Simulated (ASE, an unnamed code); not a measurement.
## Antifluorite-type Na2S, size series (528 atoms): support functions against a reference

Wanted: errors and times of a linear-scaling basis for antifluorite-type Na2S, size series (528 atoms). A setting counts as converged where the r.m.s. difference of forces stays under 1 % of the r.m.s. force.

Method: Kohn-Sham DFT, PBE, PAW (set soft_2), plane waves, in the unnamed code.

## (1) Set-up

The cell holds 528 atoms: 176 S and 352 Na. Cell: a = 13.080 Å, b = 13.080 Å, c = 71.940 Å, α = 90.0°, β = 90.0°, γ = 90.0°. It derives from Na2S (fluorite-type), repeated 2×2×11. Antifluorite-type Na2S (a = 6.54 Å), 2 x 2 x 11 conventional cells; every coordinate displaced by a Gaussian of 0.03 Å.

Before any run, some limits are plain. Only the Γ point is sampled, in a cell whose shortest periodic width is 13 Å.

## (2) Plane-wave single point

The first run fixes the reference, at a cutoff of 420 eV.

Input file input.yaml:

```yaml
crystal:
  lattice:
    - [13.08, 0.0, 0.0]
    - [0.0, 13.08, 0.0]
    - [0.0, 0.0, 71.94]
  atoms:
    - { symbol: S, position: [0.00351, 0.00317, 0.99961] }
    - { symbol: Na, position: [0.12425, 0.12701, 0.02256] }
    - { symbol: Na, position: [0.37367, 0.3742, 0.06792] }
    - { symbol: S, position: [0.00116, 0.25339, 0.04547] }
    - { symbol: Na, position: [0.12636, 0.37021, 0.06847] }
    - { symbol: Na, position: [0.3769, 0.12525, 0.02279] }
    - { symbol: S, position: [0.25504, 0.99919, 0.04566] }
    - { symbol: Na, position: [0.3777, 0.12219, 0.06793] }
    - { symbol: Na, position: [0.12238, 0.37448, 0.02257] }
    - { symbol: S, position: [0.25219, 0.254, 7.0e-05] }
    - { symbol: Na, position: [0.37557, 0.37577, 0.02313] }
    - { symbol: Na, position: [0.12228, 0.12811, 0.06851] }
    - { symbol: S, position: [0.99884, 0.00173, 0.09033] }
    - { symbol: Na, position: [0.12418, 0.12691, 0.11342] }
    - { symbol: Na, position: [0.37613, 0.3764, 0.15865] }
    - { symbol: S, position: [0.99932, 0.25362, 0.13585] }
    - { symbol: Na, position: [0.12475, 0.37659, 0.15887] }
    - { symbol: Na, position: [0.37628, 0.12955, 0.11375] }
    - { symbol: S, position: [0.25024, 0.99854, 0.13629] }
    - { symbol: Na, position: [0.37606, 0.12019, 0.15897] }
    - { symbol: Na, position: [0.12438, 0.37326, 0.11262] }
    - { symbol: S, position: [0.25272, 0.25262, 0.09076] }
    - { symbol: Na, position: [0.37557, 0.37558, 0.11397] }
    - { symbol: Na, position: [0.12508, 0.12589, 0.15913] }
    - { symbol: S, position: [0.99813, 0.99801, 0.18186] }
    - { symbol: Na, position: [0.12137, 0.12591, 0.20482] }
    - { symbol: Na, position: [0.3756, 0.37467, 0.24972] }
    - { symbol: S, position: [0.99645, 0.25293, 0.2276] }
    - { symbol: Na, position: [0.1221, 0.3698, 0.25035] }
    - { symbol: Na, position: [0.37591, 0.12786, 0.20438] }
    - { symbol: S, position: [0.25034, 0.99893, 0.22682] }
    - { symbol: Na, position: [0.3725, 0.12375, 0.25033] }
    [... 490 atom lines left out ...]
    - { symbol: S, position: [0.7468, 0.50275, 0.95557] }
    - { symbol: Na, position: [0.8763, 0.61745, 0.97711] }
    - { symbol: Na, position: [0.6273, 0.87499, 0.93149] }
    - { symbol: S, position: [0.75025, 0.75331, 0.90838] }
    - { symbol: Na, position: [0.87637, 0.87306, 0.93194] }
    - { symbol: Na, position: [0.62272, 0.62049, 0.97766] }
kpoints:
  mp_grid: { grid: [1, 1, 1] }
hamiltonian:
  xc: pbe
scf:
  occupations: { method: fixed }
output:
  forces: true
  stress: true
  populations: true
  dos:
    method: { smearing: { sigma: 0.1 } }
    de: 0.1
    projected: { site_lists: { Na: [Na], S: [S] } }
  eigenvalues: true
  write_density: true
  write_potential: true
  volumetric_format: npy
  elf: true
```

Launch:

```console
dft run input.yaml --threads 32 --pin off --max-ram 143360MiB --backend cuda --events-out ev --progress --plain --runs-dir out
```

Numbers of over 12 decimals in the logs are rounded to 6 here.

Log:

```text
Engine: dft, aarch64-unknown-linux-gnu
Pseudopotentials: kind: paw
Pseudopotential: S, paw, valence charge 6, recommended cutoff 420 eV (normal), S.paw
Pseudopotential: Na, paw, valence charge 9, recommended cutoff 420 eV (normal), Na.paw
[... 5 lines on functional and potentials left out ...]
device memory: the entry about to start is reckoned to put 59.1 GiB on a device that reports 182.5 GiB free
GPU FFT provider: cuFFT
GPU libraries: cuBLAS 13.8.1, cuFFT 12.4.0, cuSOLVER 12.3.2
GPU matrix products: emulated (plane waves: as basis.precision tells), large ones in fixed point in workspaces of 1.00 GiB
Crystal: 528 atoms, lattice volume = 12307.956 Å³
Basis set: ecut = 420 eV, 240385 PW (Γ), exchange–correlation on 180×180×972 points (8 copies of the dense FFT grid, shifted against one another)
Bands: 2640, of which v1, the nominal top of the filled ones, is band 2112 counted from 1 (2111 counted from 0)
Symmetry: 1 space group operations
Space group: P1 (ITA 1), of the structure as read, at distance tolerance 2.3e-4 Å
k-points: 1
[... 5 lines on functional and potentials left out ...]
Initial density: superposition of atomic densities (neutral atoms: chi_scale 0, normalization atom), corrected by the library's trained network
Initial wavefunctions: pseudopotential atomic-orbital guess
GPU buffer pool allocated for 3936600 grid points (all kernels)
GPU transforms: local potential and band sums: pruned to the plane-wave sphere, on 90×90×486
GPU projectors: on the FFT box's points about the atoms, with room for 4275392 of them (16 bands a pass); a geometry past the room, sums that fail their trial, or a want of GPU memory keeps the tables, and a block in half precision can take them where they are the faster
Functional: x = pbe(κ = 0.804, μ = 0.219515), c = pbe(β = 0.066725)
SCF iter   1: F=—  HF=-682550.685455 eV  |F-HF|=—  |Δ(HF+E_count)|=         —  Δρ=7.83e-4  dr2=1.85e-1  ethr=1.77e-3  ⟨swp⟩=4.0  Hψ=7703  notcnv=0  defer=521
preconditioner: auto → Resta (q_TF=auto, 2.283 Å⁻¹)  ε∞=2.9  [insulator: Δε(μ)=2.401 eV  Ē_g=9.062 eV  n_scr=2488 (ndim 8)  ℏωp=12.6 eV  f_vac=0.118  ε∞_Penn≈2.9]
SCF iter   2: F=—  HF=-682550.421955 eV  |F-HF|=—  |Δ(HF+E_count)|=   2.64e-1  Δρ=2.86e-4  dr2=2.20e-2  ethr=4.38e-6  ⟨swp⟩=2.0  Hψ=5150  notcnv=0  defer=526
SCF iter   3: F=—  HF=-682550.432260 eV  |F-HF|=—  |Δ(HF+E_count)|=   1.03e-2  Δρ=1.20e-4  dr2=3.05e-3  ethr=5.20e-7  ⟨swp⟩=3.0  Hψ=4233  notcnv=0  defer=526
SCF iter   4: F=—  HF=-682550.418981 eV  |F-HF|=—  |Δ(HF+E_count)|=   1.33e-2  Δρ=5.09e-5  dr2=6.86e-4  ethr=7.22e-8  ⟨swp⟩=2.0  Hψ=2646  notcnv=0  defer=522
SCF iter   5: F=—  HF=-682550.419732 eV  |F-HF|=—  |Δ(HF+E_count)|=   7.51e-4  Δρ=1.14e-5  dr2=2.74e-5  ethr=1.62e-8  ⟨swp⟩=2.0  Hψ=2823  notcnv=0  defer=521
SCF iter   6: F=—  HF=-682550.447486 eV  |F-HF|=—  |Δ(HF+E_count)|=   2.78e-2  Δρ=3.33e-6  dr2=2.30e-6  ethr=6.49e-10  ⟨swp⟩=2.0  Hψ=3627  notcnv=0  defer=521
SCF iter   7: F=—  HF=-682550.447491 eV  |F-HF|=—  |Δ(HF+E_count)|=   4.31e-6  Δρ=1.35e-6  dr2=4.52e-7  ethr=5.45e-11  ⟨swp⟩=2.0  Hψ=3142  notcnv=0  defer=521
SCF iter   8: F=-682550.447491 eV  HF=-682550.447491 eV  |F-HF|=6.29e-9  |Δ(HF+E_count)|=   5.19e-7  Δρ=3.68e-7  dr2=2.02e-8  ethr=2.37e-12  ⟨swp⟩=23.0  Hψ=30305  notcnv=0
SCF 1 converged in 8 iterations: F = -682550.447491 eV  dr2 = 2.02e-8
  greatest PAW one-centre occupation: 0.999 electrons in one spin orbital (limit 2), on the Na atom at site 370 (counted from 0), in its partial waves of l = 0
SCF converged after 8 iterations
Free energy (F): -682550.447491 eV
Harris-Foulkes:  -682550.447491 eV  (|F-HF|=6.29e-9)
Internal energy: -682550.447491 eV  (E = F + TS)
E sigma→0 (E₀):  -682550.447491 eV
Fermi energy:    2.134178 eV
--- Per-component energies (eV) ---
  E_band       = -77923.821006
  E_kinetic    = 61536.399692
  E_local      = -496686.390283  (includes V_loc(G=0)·N_el)
  E_nonlocal   = 45533.201555
  E_hartree    = 179940.567318
  E_xc         = -31061.045196
  E_vxc        = -33342.248877  (∫ρ·V_xc dr)
  E_paw        = -198268.782683  (= ΣΔE_a)
  E_vpaw       = -14845.899387  (= ΣTr[D̂ρ^β])
  E_aug_tail   = -0.009770  (compensation charges beyond the density's cutoff)
  E_ewald      = -243544.388124
  E_smearing   = -0.000000  (= −TS)
  E_closure    = 0.000000  (closes the sum)
  Σ components = -682550.447491   (vs F -682550.447491, Δ=0.00e0)
--- Forces (eV/Å), atoms counted from 1 ---
[... 528 lines of forces left out ...]
  max |Σ_I F_I| component: 2.44e-5 eV/Å
--- Stress (GPa, compression-positive) ---
        0.443138      -0.005789       0.010742
       -0.005789       0.441876       0.000716
        0.010742       0.000716       0.414922
  P = ⅓ Tr σ = 0.4333 GPa (4.333 kbar)
--- Band table (eV) ---
[... left out ...]
--- Löwdin populations: 528 sites ---
  site symbol       q [e]
[... 528 lines, one an atom, left out ...]
  spilling = 0.003698 (of n_electrons = 4224.000000)
```

It took 15 s on 1 × NVIDIA GB200 with 32 threads of Arm Neoverse V2, shared host; peak memory 6.2 GiB; 54 s of CPU time.

That memory is the host's; the program planned up to 59.1 GiB on the GPU. Forces of this run were stored rounded, and per-atom blocks of the log weren't kept.

Numbers from this run:

```
free energy                                      : -682550.4475 eV
free energy per atom                             : -1292.7092 eV/atom
SCF cycles                                       : 8
pressure                                         : 0.4333 GPa
r.m.s. force component                           : 0.1067 eV/Å
longest force                                    : 0.4936 eV/Å
Fermi energy                                     : 2.134 eV
gap (highest filled to lowest empty level) : 2.352 eV
spilling of the projection                       : 0.003698
```

The r.m.s. force component of 0.11 eV/Å sets the scale for the differences below.

## (3) Support functions low

The cell is solved in localised support functions. The level low gives here a grid of 60×60×324 points and a radius of 4.27 Å.

This step: Kohn-Sham DFT, PBE, PAW (set soft_2), localised support functions (low) (unnamed code).

input.yaml, the sections that differ from step 2:

```yaml
scf:
  occupations: { method: fixed }
  eigensolver: { kind: { support_functions: { accuracy: low } } }
  max_iter: 150
output:
  forces: true
  eigenvalues: true
# crystal, kpoints, hamiltonian: as in step 2
```

Log:

```text
Warning: scf.eigensolver.kind.support_functions: disabling space-group detection — the functions' gradient is summed over unrotated k-points, so no spatial operation reduces the k-mesh or symmetrises the density; time reversal is kept, so that k and −k are solved as one point where they differ and the mesh holds both, and exact exchange and, on two spinor components, a DFT+U term hold to it where the run has them: [...]
settings of this run that can trade accuracy for cost: scf.eigensolver.kind.support_functions; scf.eigensolver.kind.support_functions.accuracy: low [...]
[...]
GPU FFT provider: cuFFT
GPU libraries: cuBLAS 13.8.1, cuFFT 12.4.0, cuSOLVER 12.3.2
[...]
Crystal: 528 atoms, lattice volume = 12307.956 Å³
Basis set: ecut = 420 eV, 240385 PW (Γ), exchange–correlation on 180×180×972 points (8 copies of the dense FFT grid, shifted against one another)
Bands: 2535, of which v1, the nominal top of the filled ones, is band 2112 counted from 1 (2111 counted from 0)
Symmetry: 1 space group operations
k-points: 1
[...]
GPU buffer pool allocated for 3936600 grid points (all kernels)
Eigensolver: Support functions (low, 60×60×324 points, laid for a spacing of at most 0.237286 Å, radius 4.267997 Å, 2 species' potentials softened for the grid, 2 wholly corrected for its errors in the mean over positions, 2 with the egg-box correction, energy correction by stochastic trace)
[...]
SCF iter   1: F=—  HF=-682552.407197 eV  |F-HF|=—  |Δ(HF+E_count)|=         —  Δρ=3.70e-2  dr2=1.30e2  ethr=1.00e-1
[...]
SCF iter   9: F=—  HF=-682550.795106 eV  |F-HF|=—  |Δ(HF+E_count)|=   5.19e-3  Δρ=4.06e-5  dr2=8.60e-5  ethr=6.22e-9
SCF iter  10: F=-682550.798356 eV  HF=-682550.798358 eV  |F-HF|=2.66e-6  |Δ(HF+E_count)|=   3.25e-3  Δρ=7.02e-6  dr2=5.80e-6  ethr=2.03e-9
SCF 1 converged in 10 iterations: F = -682550.834624 eV  dr2 = 5.80e-6
[...]
SCF converged after 10 iterations
Stability not checked: this state was not tested for a lower state beside it, because the mixer in use, unlike msr1, does not test its closes by its own steps (another_mixer; see scf.mixing.algorithm and scf.lower_state_search)
Free energy (F): -682550.834624 eV
[...]
Internal energy: -682550.834624 eV  (E = F + TS)
E sigma→0 (E₀):  -682550.834624 eV
Fermi energy:    2.133952 eV
[...]
Σ components = -682550.834624   (vs F -682550.834624, Δ=0.00e0)
--- Forces (eV/Å), atoms counted from 1 ---
[... 528 lines of forces left out ...]
  max |Σ_I F_I| component: 7.59e-3 eV/Å
--- Band table (eV) ---
[... left out ...]
```

It took 7.8 s on 1 × NVIDIA GB200 with 32 threads; peak memory 2.8 GiB.

That memory is the host's; the program planned up to 13.5 GiB on the GPU.

The program notes that the band table was not solved further than the SCF left it and it switched symmetry off.

Keys that differ from the reference: support_functions.accuracy = "low" and scf.max_iter = 150.

Forces differ from the reference by 0.38 meV/Å r.m.s., 0.36 % of their size, within a tolerance of 1 %; the energy by -0.73 meV/atom.

## (4) Support functions medium

The level medium is asked for. Here it resolves to the same grid and radius as in the run with support functions low, so the basis is not new.

This step: Kohn-Sham DFT, PBE, PAW (set soft_2), localised support functions (medium) (unnamed code).

input.yaml, the sections that differ from step 3:

```yaml
scf:
  occupations: { method: fixed }
  eigensolver: { kind: { support_functions: { accuracy: medium } } }
  max_iter: 150
# crystal, kpoints, hamiltonian, output: as in step 3
```

Log:

```text
[...]
GPU FFT provider: cuFFT
GPU libraries: cuBLAS 13.8.1, cuFFT 12.4.0, cuSOLVER 12.3.2
[...]
Crystal: 528 atoms, lattice volume = 12307.956 Å³
Basis set: ecut = 420 eV, 240385 PW (Γ), exchange–correlation on 180×180×972 points (8 copies of the dense FFT grid, shifted against one another)
Bands: 2535, of which v1, the nominal top of the filled ones, is band 2112 counted from 1 (2111 counted from 0)
Symmetry: 1 space group operations
k-points: 1
[...]
GPU buffer pool allocated for 3936600 grid points (all kernels)
Eigensolver: Support functions (medium, 60×60×324 points, laid for a spacing of at most 0.237286 Å, radius 4.267997 Å, 2 species' potentials softened for the grid, 2 wholly corrected for its errors in the mean over positions, 2 with the egg-box correction, energy correction by stochastic trace)
[...]
SCF iter   1: F=—  HF=-682552.407197 eV  |F-HF|=—  |Δ(HF+E_count)|=         —  Δρ=3.70e-2  dr2=1.30e2  ethr=1.00e-1
[...]
SCF iter   9: F=—  HF=-682550.795106 eV  |F-HF|=—  |Δ(HF+E_count)|=   5.19e-3  Δρ=4.06e-5  dr2=8.60e-5  ethr=6.22e-9
SCF iter  10: F=-682550.798356 eV  HF=-682550.798358 eV  |F-HF|=2.65e-6  |Δ(HF+E_count)|=   3.25e-3  Δρ=7.01e-6  dr2=5.79e-6  ethr=2.04e-9
SCF 1 converged in 10 iterations: F = -682550.834624 eV  dr2 = 5.79e-6
[...]
SCF converged after 10 iterations
[...]
Free energy (F): -682550.834624 eV
[...]
Internal energy: -682550.834624 eV  (E = F + TS)
E sigma→0 (E₀):  -682550.834624 eV
Fermi energy:    2.133952 eV
[...]
Σ components = -682550.834624   (vs F -682550.834624, Δ=0.00e0)
--- Forces (eV/Å), atoms counted from 1 ---
[... 528 lines of forces left out ...]
  max |Σ_I F_I| component: 7.59e-3 eV/Å
--- Band table (eV) ---
[... left out ...]
```

It took 7.8 s on 1 × NVIDIA GB200 with 32 threads; peak memory 2.6 GiB; 22 s of CPU time.

That memory is the host's; the program planned up to 13.5 GiB on the GPU.

Keys that differ from the reference: support_functions.accuracy = "medium" and scf.max_iter = 150.

Forces differ from the reference by 0.38 meV/Å r.m.s., 0.36 % of their size, within a tolerance of 1 %; the energy by -0.73 meV/atom.

## (5) Support functions high

With localised support functions most steps grow linearly with size, though the diagonalisation grows faster unless the density matrix is cut; this run measures error and cost at this size. The level high gives here a grid of 72×72×360 points and a radius of 5.11 Å.

This step: Kohn-Sham DFT, PBE, PAW (set soft_2), localised support functions (high) (unnamed code).

input.yaml, the sections that differ from step 4:

```yaml
scf:
  occupations: { method: fixed }
  eigensolver: { kind: { support_functions: { accuracy: high } } }
  max_iter: 150
# crystal, kpoints, hamiltonian, output: as in step 4
```

Log:

```text
[...]
GPU FFT provider: cuFFT
GPU libraries: cuBLAS 13.8.1, cuFFT 12.4.0, cuSOLVER 12.3.2
[...]
Crystal: 528 atoms, lattice volume = 12307.956 Å³
Basis set: ecut = 420 eV, 240385 PW (Γ), exchange–correlation on 192×192×972 points (8 copies of the dense FFT grid, shifted against one another)
Bands: 2535, of which v1, the nominal top of the filled ones, is band 2112 counted from 1 (2111 counted from 0)
Symmetry: 1 space group operations
k-points: 1
[...]
GPU buffer pool allocated for 4478976 grid points (all kernels)
Eigensolver: Support functions (high, 72×72×360 points, laid for a spacing of at most 0.205648 Å, radius 5.108012 Å, 1 species' potentials softened for the grid, 2 wholly corrected for its errors in the mean over positions, 2 with the egg-box correction, energy correction by stochastic trace)
[...]
SCF iter   1: F=—  HF=-682565.011764 eV  |F-HF|=—  |Δ(HF+E_count)|=         —  Δρ=3.70e-2  dr2=1.31e2  ethr=1.00e-1
[...]
SCF iter  13: F=—  HF=-682550.751043 eV  |F-HF|=—  |Δ(HF+E_count)|=   2.69e-4  Δρ=8.96e-7  dr2=1.11e-7  ethr=4.13e-12
SCF iter  14: F=-682550.751263 eV  HF=-682550.751263 eV  |F-HF|=3.96e-9  |Δ(HF+E_count)|=   2.21e-4  Δρ=1.76e-7  dr2=4.79e-9  ethr=2.62e-12
SCF 1 converged in 14 iterations: F = -682550.754559 eV  dr2 = 4.79e-9
[...]
SCF converged after 14 iterations
[...]
Free energy (F): -682550.754559 eV
[...]
Internal energy: -682550.754559 eV  (E = F + TS)
E sigma→0 (E₀):  -682550.754559 eV
Fermi energy:    2.134211 eV
[...]
Σ components = -682550.754559   (vs F -682550.754559, Δ=0.00e0)
--- Forces (eV/Å), atoms counted from 1 ---
[... 528 lines of forces left out ...]
  max |Σ_I F_I| component: 2.31e-3 eV/Å
--- Band table (eV) ---
[... left out ...]
```

Wall time 16 s (1 × NVIDIA GB200 with 32 threads); peak memory 3.2 GiB; 35 s of CPU time.

That memory is the host's; the program planned up to 26.8 GiB on the GPU.

Keys that differ from the reference: support_functions.accuracy = "high" and scf.max_iter = 150.

Forces differ from the reference by 0.063 meV/Å r.m.s., 0.059 % of their size, well within a tolerance of 1 %; the energy by -0.58 meV/atom.

## (6) Support functions medium, density matrix cut at 6 Å

Cutting the density matrix at a range is meant to remove the step that grows fastest with size; it needs a cell with a gap.

This step: Kohn-Sham DFT, PBE, PAW (set soft_2), localised support functions (medium), truncated density matrix (unnamed code).

input.yaml, the sections that differ from step 5:

```yaml
scf:
  occupations: { method: fixed }
  eigensolver:
    kind:
      support_functions:
        accuracy: medium
        density_matrix: { truncated: { cutoff_radius: 6.0 } }
  max_iter: 150
output:
  forces: true
# crystal, kpoints, hamiltonian: as in step 5
```

Log:

```text
Error: invalid value for `scf.eigensolver.kind.support_functions.density_matrix.truncated.cutoff_radius`: must be finite and in [8, 100]; got 6 Å
```

Run time: 0.03 s. Hardware: 32 threads; peak memory 0.09 GiB.

The program refused the input before any cycle.

The program's message: “Error: invalid value for `scf.eigensolver.kind.support_functions.density_matrix.truncated.cutoff_radius`: must be finite and in [8, 100]; got 6 Å”

[end of part 1 of 3]

[Logs are printed without paths, hosts, clocks, repeated set-up lines and the standing remarks that a program may print on its own settings, such as how far it seeks lower states.]

[Hosts, paths, dates, database ids (printed as entryN), source tags and the programs' standing remarks are cut or masked in the printed files.]
